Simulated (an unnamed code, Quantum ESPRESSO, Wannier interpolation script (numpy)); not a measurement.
## Berry curvature and Hall response of free-standing square Rh monolayer, spacing 2.603 A

Aim: the intrinsic anomalous Hall and Nernst conductivities of free-standing square Rh monolayer, spacing 2.603 A, and how far they are converged.

Method: PBEsol, plane waves, spinors with spin–orbit coupling; Wannier interpolation on the unnamed code's states.

### 1. Starting point

The cell holds 1 atom: 1 Rh. Cell: a = 2.603 Å, b = 2.603 Å, c = 14.000 Å, α = 90.0°, β = 90.0°, γ = 90.0°. model lattice. Vacuum lies along c.

 

### 2. The state with spin–orbit coupling

Without spin–orbit coupling the anomalous Hall conductivity of a collinear magnet vanishes, so the run uses two-component states. It also sets the energy scale for the windows of the Wannier step. With the coupling on, the direction of the moments lowers the symmetry and decides which components may be finite. A path through the zone is solved too, as a test for the model.

Starting order: parallel moments, majority spin along (0.00, 0.00, 1.00).

Input file input.yaml:

```yaml
crystal:
  lattice:
    - [2.603, 0.0, 0.0]
    - [0.0, 2.603, 0.0]
    - [0.0, 0.0, 14.0]
  atoms:
    - { symbol: Rh, position: [0.0, 0.0, 0.5], spin: 1.0, spin_axis: [0.0, 0.0, 1.0] }
kpoints:
  mp_grid: { grid: [8, 8, 1], shift: [0.5, 0.5, 0.0] }
  band_path:
    path: [[0.0, 0.0, 0.0], [0.0, 0.5, 0.0], [0.5, 0.5, 0.0], [0.0, 0.0, 0.0]]
    npoints: 15
scf:
  occupations: { method: fermi_dirac, width: 0.05 }
  n_extra_bands: 11
  max_iter: 120
hamiltonian:
  xc: pbesol
  pseudopotentials: { kind: nc_fr }
magnetization:
  noncollinear: true
  spin_orbit: true
basis:
  ecutwfc: 960.0
output:
  write_bands: true
  eigenvalues: true
checkpoint:
  write: ck
```

Started as:

```sh
dft run input.yaml --threads 2 --pin off --max-ram 6144MiB --backend cpu --events-out ev --progress --plain --runs-dir out
```

Numbers of over 12 decimals in the logs are rounded to 6 here.

The log of the run:

```text
Warning: basis.ecutwfc = 960 eV is below the records' recommended 1197.300995 eV, and the density's cutoff is lower with it unless basis.ecutrho_ratio is high enough to keep the records' density cutoff: compare with a run at a higher cutoff
scf.n_extra_bands = 11 over 17 filled bands (N_el = 17.0): the run solves 28 bands
Engine: dft, aarch64-unknown-linux-gnu
Pseudopotentials: kind: nc_fr
Pseudopotential: Rh, nc_fr, valence charge 17, recommended cutoff 1197.300995 eV (normal), Rh.nc_fr.paw (PseudoDojo's, or run here from an input of PseudoDojo's: the run reads no file of this project's for it)
Functional definition: PBEsol
  exchange = pbesol_x
  correlation = pbesol_c
Crystal: 1 atoms, lattice volume = 94.859 Å³
Basis set: ecut = 960 eV, 6463 PW (Γ)
Bands: 28, of which v1, the nominal top of the filled ones, is band 17 counted from 1 (16 counted from 0)
Symmetry: 8 space group operations + 8 with time reversal
Magnetic group: BNS 123.345 (UNI 1005), of the structure as read, at distance tolerance 4.6e-5 Å
k-points: 10 of 64 (time reversal used)
Projection manifold: j_resolved (fully-relativistic pseudo-atomic orbitals)
Non-local potential: Rh, projectors of the file, l = 0: 2, l = 1: 4, l = 2: 4
Initial density: superposition of atomic densities (neutral atoms: chi_scale 0, normalization atom)
Starting moments: Σ|m| = 1 μB on 1 of 1 site
Initial wavefunctions: pseudopotential atomic-orbital guess
Functional: x = pbesol(κ = 0.804, μ = 0.123457), c = pbesol(β = 0.046)
SCF iter   1: F=—  HF=-3187.021616 eV  |F-HF|=—  |Δ(HF+E_count)|=         —  Δρ=3.02e-2  dr2=6.97e-1  dr2_m=9.54e-2  ethr=3.10e-3  |M|=7.69e-1 ∫|m|=7.74e-1 μB  |m|>n=1.3e-1 m-floor=1.3e-1 τ_xc=0.0e0 mc-row=1.3e-1  β_m=0.30  ⟨swp⟩=8.6  Hψ=1832  notcnv=0  defer=14
preconditioner: auto → none  [metal: Δε(μ)=0.051 eV  Ē_g=8.158 eV  σ=0.050 eV  W_gap=0.25  n_scr=8 (ndim 8)  ℏωp=11.4 eV  f_vac=0.689  D(μ)=3.05/eV (n_scr^D=10)  sad-step TF]
SCF iter   2: F=—  HF=-3186.893188 eV  |F-HF|=—  |Δ(HF+E_count)|=   1.28e-1  Δρ=1.39e-2  dr2=1.50e-1  dr2_m=3.99e-2  ethr=3.10e-3  |M|=8.44e-1 ∫|m|=8.48e-1 μB  |m|>n=5.3e-2 m-floor=5.4e-2 τ_xc=1.6e-3 mc-row=5.4e-2 uncertified=24  β_m=0.30  ⟨swp⟩=2.6  Hψ=447  notcnv=0  defer=21
SCF iter   3: F=—  HF=-3186.865661 eV  |F-HF|=—  |Δ(HF+E_count)|=   2.75e-2  Δρ=9.24e-3  dr2=1.41e-2  dr2_m=1.95e-2  ethr=8.81e-4  |M|=8.67e-1 ∫|m|=8.72e-1 μB  |m|>n=2.2e-2 m-floor=2.2e-2 τ_xc=2.9e-3 mc-row=2.2e-2 uncertified=312  β_m=0.30  ⟨swp⟩=2.1  Hψ=387  notcnv=0  defer=44
SCF iter   4: F=—  HF=-3186.866837 eV  |F-HF|=—  |Δ(HF+E_count)|=   1.18e-3  Δρ=6.95e-3  dr2=1.79e-3  dr2_m=1.12e-2  ethr=8.30e-5  |M|=8.61e-1 ∫|m|=8.67e-1 μB  |m|>n=3.9e-3 m-floor=5.2e-3 τ_xc=4.1e-3 mc-row=5.2e-3 uncertified=1738  β_m=0.30  ⟨swp⟩=2.3  Hψ=409  notcnv=0  defer=44
SCF iter   5: F=—  HF=-3186.869238 eV  |F-HF|=—  |Δ(HF+E_count)|=   2.40e-3  Δρ=5.12e-3  dr2=3.47e-4  dr2_m=6.20e-3  ethr=1.05e-5  |M|=8.70e-1 ∫|m|=8.76e-1 μB  |m|>n=2.9e-4 m-floor=9.7e-4 τ_xc=4.8e-3 mc-row=9.7e-4 uncertified=14968  β_m=1.00  ⟨swp⟩=2.4  Hψ=405  notcnv=0  defer=44
SCF iter   6: F=—  HF=-3186.872476 eV  |F-HF|=—  |Δ(HF+E_count)|=   3.24e-3  Δρ=1.26e-3  dr2=1.78e-4  dr2_m=7.55e-4  ethr=2.04e-6  |M|=8.84e-1 ∫|m|=8.92e-1 μB  |m|>n=0.0e0 m-floor=0.0e0 τ_xc=5.7e-3 mc-row=0.0e0 uncertified=13146  β_m=1.00  ⟨swp⟩=3.4  Hψ=564  notcnv=0  defer=44
SCF iter   7: F=—  HF=-3186.872940 eV  |F-HF|=—  |Δ(HF+E_count)|=   4.63e-4  Δρ=8.74e-4  dr2=5.31e-5  dr2_m=4.58e-4  ethr=1.05e-6  |M|=9.00e-1 ∫|m|=9.09e-1 μB  |m|>n=0.0e0 m-floor=0.0e0 τ_xc=6.5e-3 mc-row=0.0e0 uncertified=15908  β_m=1.00  ⟨swp⟩=2.0  Hψ=399  notcnv=0  defer=44
SCF iter   8: F=—  HF=-3186.873206 eV  |F-HF|=—  |Δ(HF+E_count)|=   2.66e-4  Δρ=8.62e-4  dr2=1.01e-4  dr2_m=3.62e-4  ethr=3.12e-7  |M|=9.17e-1 ∫|m|=9.26e-1 μB  |m|>n=0.0e0 m-floor=0.0e0 τ_xc=7.3e-3 mc-row=0.0e0 uncertified=17306  β_m=1.00  ⟨swp⟩=2.0  Hψ=448  notcnv=0  defer=44
SCF iter   9: F=—  HF=-3186.873353 eV  |F-HF|=—  |Δ(HF+E_count)|=   1.47e-4  Δρ=6.06e-4  dr2=4.75e-5  dr2_m=2.09e-4  ethr=3.12e-7  |M|=9.27e-1 ∫|m|=9.37e-1 μB  |m|>n=0.0e0 m-floor=0.0e0 τ_xc=8.0e-3 mc-row=0.0e0 uncertified=23560  β_m=1.00  ⟨swp⟩=2.6  Hψ=483  notcnv=0  defer=44
SCF iter  10: F=—  HF=-3186.873456 eV  |F-HF|=—  |Δ(HF+E_count)|=   1.03e-4  Δρ=7.84e-4  dr2=4.55e-5  dr2_m=2.17e-4  ethr=2.79e-7  |M|=9.43e-1 ∫|m|=9.52e-1 μB  |m|>n=0.0e0 m-floor=0.0e0 τ_xc=8.6e-3 mc-row=0.0e0 uncertified=19400  β_m=1.00  ⟨swp⟩=2.2  Hψ=381  notcnv=0  defer=44
[...]
Mixer restart at iter 22: flushing history
spin-set hold released at iteration 22 (site moments' squared step at or under half its running peak, from the soft ceiling on): the magnetisation degrees of freedom join the quasi-Newton model from the next iteration; the mixer history was flushed
SCF iter  23: F=—  HF=-3186.874294 eV  |F-HF|=—  |Δ(HF+E_count)|=   1.86e-4  Δρ=1.04e-3  dr2=1.90e-4  dr2_m=4.92e-5  ethr=2.68e-7  |M|=1.12e0 ∫|m|=1.13e0 μB  |m|>n=8.2e-2 m-floor=8.3e-2 τ_xc=1.1e-2 mc-row=8.3e-2 uncertified=17152  β_m=0.40  ⟨swp⟩=2.3  Hψ=445  notcnv=0  defer=44
SCF iter  24: F=—  HF=-3186.874266 eV  |F-HF|=—  |Δ(HF+E_count)|=   2.74e-5  Δρ=3.92e-4  dr2=3.47e-5  dr2_m=3.26e-5  ethr=2.68e-7  |M|=1.12e0 ∫|m|=1.13e0 μB  |m|>n=3.2e-2 m-floor=3.3e-2 τ_xc=1.1e-2 mc-row=3.3e-2 uncertified=18076  β_m=0.45  ⟨swp⟩=2.6  Hψ=405  notcnv=0  defer=44
SCF iter  25: F=—  HF=-3186.874273 eV  |F-HF|=—  |Δ(HF+E_count)|=   6.85e-6  Δρ=2.80e-4  dr2=1.37e-6  dr2_m=1.99e-5  ethr=2.04e-7  |M|=1.13e0 ∫|m|=1.14e0 μB  |m|>n=4.3e-4 m-floor=4.3e-4 τ_xc=1.1e-2 mc-row=4.3e-4 uncertified=13584  β_m=0.66  ⟨swp⟩=2.8  Hψ=406  notcnv=0  defer=44
SCF iter  26: F=—  HF=-3186.874288 eV  |F-HF|=—  |Δ(HF+E_count)|=   1.50e-5  Δρ=2.23e-4  dr2=8.23e-7  dr2_m=1.19e-5  ethr=8.03e-9  |M|=1.13e0 ∫|m|=1.14e0 μB  |m|>n=0.0e0 m-floor=0.0e0 τ_xc=1.0e-2 mc-row=0.0e0 uncertified=780  β_m=0.34  ⟨swp⟩=3.4  Hψ=546  notcnv=0  defer=44
SCF iter  27: F=—  HF=-3186.874299 eV  |F-HF|=—  |Δ(HF+E_count)|=   1.12e-5  Δρ=1.89e-4  dr2=2.89e-7  dr2_m=8.09e-6  ethr=4.84e-9  |M|=1.13e0 ∫|m|=1.15e0 μB  |m|>n=0.0e0 m-floor=0.0e0 τ_xc=1.0e-2 mc-row=0.0e0 uncertified=276  β_m=0.30  ⟨swp⟩=3.6  Hψ=552  notcnv=0  defer=44
SCF iter  28: F=—  HF=-3186.874310 eV  |F-HF|=—  |Δ(HF+E_count)|=   1.02e-5  Δρ=1.37e-4  dr2=3.55e-8  dr2_m=4.24e-6  ethr=5.88e-10  |M|=1.14e0 ∫|m|=1.15e0 μB  |m|>n=0.0e0 m-floor=0.0e0 τ_xc=1.0e-2 mc-row=0.0e0 uncertified=220  β_m=0.49  ⟨swp⟩=11.2  Hψ=1775  notcnv=0
SCF iter  29: F=—  HF=-3186.874321 eV  |F-HF|=—  |Δ(HF+E_count)|=   1.15e-5  Δρ=3.91e-5  dr2=6.30e-8  dr2_m=3.49e-7  ethr=2.09e-10  |M|=1.16e0 ∫|m|=1.17e0 μB  |m|>n=0.0e0 m-floor=0.0e0 τ_xc=9.8e-3 mc-row=0.0e0 uncertified=2364  β_m=0.85  ⟨swp⟩=8.1  Hψ=1420  notcnv=0
SCF iter  30: F=—  HF=-3186.874322 eV  |F-HF|=—  |Δ(HF+E_count)|=   7.25e-7  Δρ=1.14e-5  dr2=3.23e-9  dr2_m=3.27e-8  ethr=2.09e-10  |M|=1.16e0 ∫|m|=1.17e0 μB  |m|>n=0.0e0 m-floor=0.0e0 τ_xc=9.8e-3 mc-row=0.0e0 uncertified=178  β_m=0.93  ⟨swp⟩=6.3  Hψ=1189  notcnv=0
SCF iter  31: F=-3186.874322 eV  HF=-3186.874322 eV  |F-HF|=3.12e-10  |Δ(HF+E_count)|=   2.12e-8  Δρ=2.87e-6  dr2=1.42e-9  dr2_m=1.21e-9  ethr=1.90e-11  |M|=1.16e0 ∫|m|=1.17e0 μB  |m|>n=0.0e0 m-floor=0.0e0 τ_xc=9.9e-3 mc-row=0.0e0  ⟨swp⟩=5.9  Hψ=989  notcnv=0
SCF 1 converged in 31 iterations: F = -3186.874322 eV  dr2 = 1.42e-9
NSCF: frozen V_eff on 46 k-points
SCF converged after 31 iterations
Magnetization: |M| = 1.1594 μB,  M = (-0.0000, -0.0000, +1.1594) μB
Absolute magnetization: 1.1701 μB (∫|m|)
  site 0: m = (+0.0000, -0.0000, +1.0364) μB, |m| = 1.0364 μB  (R = 1.07 Å)
Free energy (F): -3186.874322 eV
Harris-Foulkes:  -3186.874322 eV  (|F-HF|=3.12e-10)
Internal energy: -3186.851152 eV  (E = F + TS)
E sigma→0 (E₀):  -3186.862737 eV
Entropy (-TS):   -0.023170 eV (-23.170 meV/atom)
Fermi energy:    -1.546545 eV
--- Per-component energies (eV) ---
  E_band       = -472.062100
  E_kinetic    = 1054.988748
  E_local      = -9317.563489  (includes V_loc(G=0)·N_el)
  E_nonlocal   = 187.397506
  E_hartree    = 4012.581327
  E_xc         = -508.750438
  E_vxc        = -422.046901  (∫ρ·V_xc dr)
  E_ewald      = 1384.495194
  E_smearing   = -0.023170  (= −TS)
  E_closure    = -0.000000  (closes the sum)
  Σ components = -3186.874322   (vs F -3186.874322, Δ=0.00e0)
--- Band table (eV; the first three rows and the last of 10) ---
  k-point 0: bands = [... 13 lower, -2.6438, -2.0716, -1.8367, -1.3299, -1.1968, -0.9165, -0.2751, 0.5898, ... 7 higher]
  k-point 1: bands = [... 13 lower, -3.0247, -2.2934, -2.2792, -1.8132, -1.6824, -0.9405, -0.8005, 1.7311, ... 7 higher]
  k-point 2: bands = [... 13 lower, -2.6077, -2.3987, -1.9231, -1.7691, -1.6566, -1.1685, -0.8293, 3.3168, ... 7 higher]
  k-point 9: bands = [... 13 lower, -2.9905, -1.9991, -1.0563, -0.0342, 0.5205, 4.9770, 5.2502, 6.9066, ... 7 higher]
```

The job ended after 55 s (2 threads of Arm Neoverse V2, shared host; peak memory 0.77 GiB).

Read from the output:

| Item | Value |
| --- | --- |
| Fermi energy | -1.547 eV |
| magnetization | 1.159 μB |

Spin moment about the atom, smooth weight 0.5 Å wide by atom:

```csv
atom,x (μB),y (μB),z (μB),size
Rh1,0.000,0.000,0.959,0.959
```

The run ends ferromagnetic, in the typed pattern.

The cutoff lies under the one recommended for these potentials, to save time; total energies need not be converged at it.

### 3. Overlaps and projections

The dense sums are done on a tight-binding model made from this coarse mesh. The frozen window covers the Fermi energy, where the model has to be best; the outer window reaches high to give the trial orbitals states to project on.

Trial orbitals: Rh 5s, Rh 5p and Rh 4d (18 spinor functions). The windows are counted from the Fermi energy of the run before: outer to 38.0 eV above it, frozen to 3.0 eV.

input.yaml, the sections that differ from step 2:

```yaml
kpoints:
  mp_grid: { grid: [8, 8, 1], shift: [0.5, 0.5, 0.0] }
checkpoint:
  read: ck
  post_process_only: true
output:
  wannier:
    kmesh: [5, 5, 1]
    projections:
      - { species: Rh, l: s, shell: 5 }
      - { species: Rh, l: p, shell: 5 }
      - { species: Rh, l: d, shell: 4 }
    seedname: w
    disentanglement:
      window: [-6.4, 36.45]
      frozen_window: [-6.4, 1.45]
      conv_tol: 1.0e-07
      mix: 0.5
    minimise: true
    conv_tol: 1.0e-05
    max_iter: 1500
    write_tb: true
    ahc: { kmesh: [20, 20, 1], sigma_tolerance_s_per_cm: 25.0 }
# crystal, scf, hamiltonian, magnetization, basis: as in step 2
```

The log of the run:

```text
[...]
Rh: the file doesn't list 5p, so it is added from the neutral free atom
[...]
Crystal: 1 atoms, lattice volume = 94.859 Å³
Basis set: ecut = 960 eV, 6463 PW (Γ)
Bands: 28, of which v1, the nominal top of the filled ones, is band 17 counted from 1 (16 counted from 0)
Symmetry: 8 space group operations + 8 with time reversal
[...]
k-points: 10 of 64 (time reversal used)
Projection manifold: j_resolved (fully-relativistic pseudo-atomic orbitals)
[...]
Stability of the state it starts from, as read at its close in the noncollinear treatment: not read negative (Ritz values of 1 − χ₀K, real part plus size of imaginary part, from 0.11 to 0.14, by its mixing steps under the symmetry group of the SCF that read it)
Starting moments: Σ|m| = 1 μB on 1 of 1 site; this step starts from the density that it was given
[...]
NSCF: frozen V_eff on 10 k-points
SCF 1: post-processed at a frozen density
[...]
WARN: eigensolver did not converge (k=8): 2 band(s) unlocked after 2 eigensolves, warm-restarted (20 sweeps on the last) at ethr=1.89e-12 eV (storage-precision floor; scheduled 1.00e-12 eV) (lowest unlocked band 26, counted from 0; max residual 3.45e-5 eV among the unlocked bands, 3.45e-5 eV over every band; other slots of this pass that fall short are told together in one closing line; warning suppressed until the next SCF loop or pass starts)
the Wannier pass solved 9 of the 25 points of its mesh, and has the states at the others by symmetry: states obtained by the crystal's operations at points that were solved too leave a residual of 3.71e-13 eV (read by the count's bands and the next), within 1.11e-5 eV
[...]
post-processed at a frozen density (a non-self-consistent diagonalisation pass)
Frozen density: held to its close (this run's Kohn–Sham map moves it by 1.000 times the closing residual that it is held to, a close tighter than 2.5e-8 e/Å³ being held as that figure; up to 4 times is held)
Magnetization: |M| = 1.1594 μB,  M = (-0.0000, -0.0000, +1.1594) μB
Absolute magnetization: 1.1701 μB (∫|m|)
  site 0: m = (-0.0000, -0.0000, +1.0364) μB, |m| = 1.0364 μB  (R = 1.07 Å)
Free energy (F): -3186.874322 eV
[...]
Internal energy: -3186.851152 eV  (E = F + TS)
E sigma→0 (E₀):  -3186.862737 eV
Entropy (-TS):   -0.023170 eV (-23.170 meV/atom)
Fermi energy:    -1.546545 eV
[...]
--- Band table (eV; the first three rows and the last of 10) ---
  k-point 0: bands = [... 13 lower, -2.6438, -2.0716, -1.8367, -1.3299, -1.1968, -0.9165, -0.2751, 0.5898, ... 7 higher]
  k-point 1: bands = [... 13 lower, -3.0247, -2.2934, -2.2792, -1.8132, -1.6824, -0.9405, -0.8005, 1.7311, ... 7 higher]
  k-point 2: bands = [... 13 lower, -2.6077, -2.3987, -1.9231, -1.7691, -1.6566, -1.1685, -0.8293, 3.3168, ... 7 higher]
  k-point 9: bands = [... 13 lower, -2.9905, -1.9991, -1.0563, -0.0342, 0.5205, 4.9770, 5.2502, 6.9066, ... 7 higher]
Wannier search: line search 1 of at most 1500: gauge-dependent spread (as the search counts it) 9.7519668 Å², largest recent change 2.2e0 Å² and fall left 6.4e-2 Å² against conv_tol 1.0e-5 Å², 0 stops escaped
```

The job ended after 1.7 min (2 threads; peak memory 1.1 GiB).

Numbers from this step:

| Item | Value |
| --- | --- |
| gauge-invariant spread | 15.68 Å² |
| total spread | 19.43 Å² |
| line searches of the spread | 51 |
| subspace iterations | 224 |
| mean miss of frozen states between mesh points | 0.01650 eV |

w.ahc.toml

```text
mesh = [20, 20, 1]
sigma_tolerance_s_per_cm = 25.0
# the errors of sigma are of its sum over the zone: they say nothing of the Wannier model that is summed
dis_n_iter = 224
dis_converged = true
minimise_n_iter = 51
minimise_converged = true
minimise_end = "settled"
b_vectors_match_mmn = true
fermi_source = "both-meshes"

[[fermi]]
fermi_ev = -1.5406
sigma_source = "wannier-interpolation"
sigma_s_per_cm = [0.0005, 0.0000, 141.3171]

[fermi.scan]
fermi_ev = -1.5406
bz_sum = "stratified"
sigma_s_per_cm = [0.0005, 0.0000, 141.3171]
sigma_error_s_per_cm = [0.0001, 0.0002, 9.3008]
stratified_sigma_s_per_cm = [0.0005, 0.0000, 141.3171]
stratified_standard_error_s_per_cm = [0.0001, 0.0002, 9.3008]
near_crossing_error_s_per_cm = 20.5670
filled_states_min_max = [7, 11]
cells_refined = 13

[fermi.scan.terms_ang2]
omega_bar = [-0.0000, -0.0000, -0.0033]
d_a = [0.0000, 0.0000, 0.0037]
d_d = [0.0000, 0.0000, -0.5511]
```

The run warns that some states missed the solver's threshold; the test on the path below shows whether that reached the model.

[end of part 1 of 2]

[Logs and program files are shortened in this print: banners, set-up blocks, solver, clock and traceback lines can be left out without a mark of their own.]

[Logs are printed without paths, hosts, clocks, repeated set-up lines and the standing remarks that a program may print on its own settings, such as how far it seeks lower states.]

[Hosts, paths, dates, database ids (printed as entryN), source tags and the programs' standing remarks are cut or masked in the printed files.]

[Where a cell is said to come from a database of computed structures, the database is the Materials Project.]

[Lattice constants of own cells that a recipe calls measured were typed without a cited source.]

[This study's Quantum ESPRESSO runs used version 7.5.]
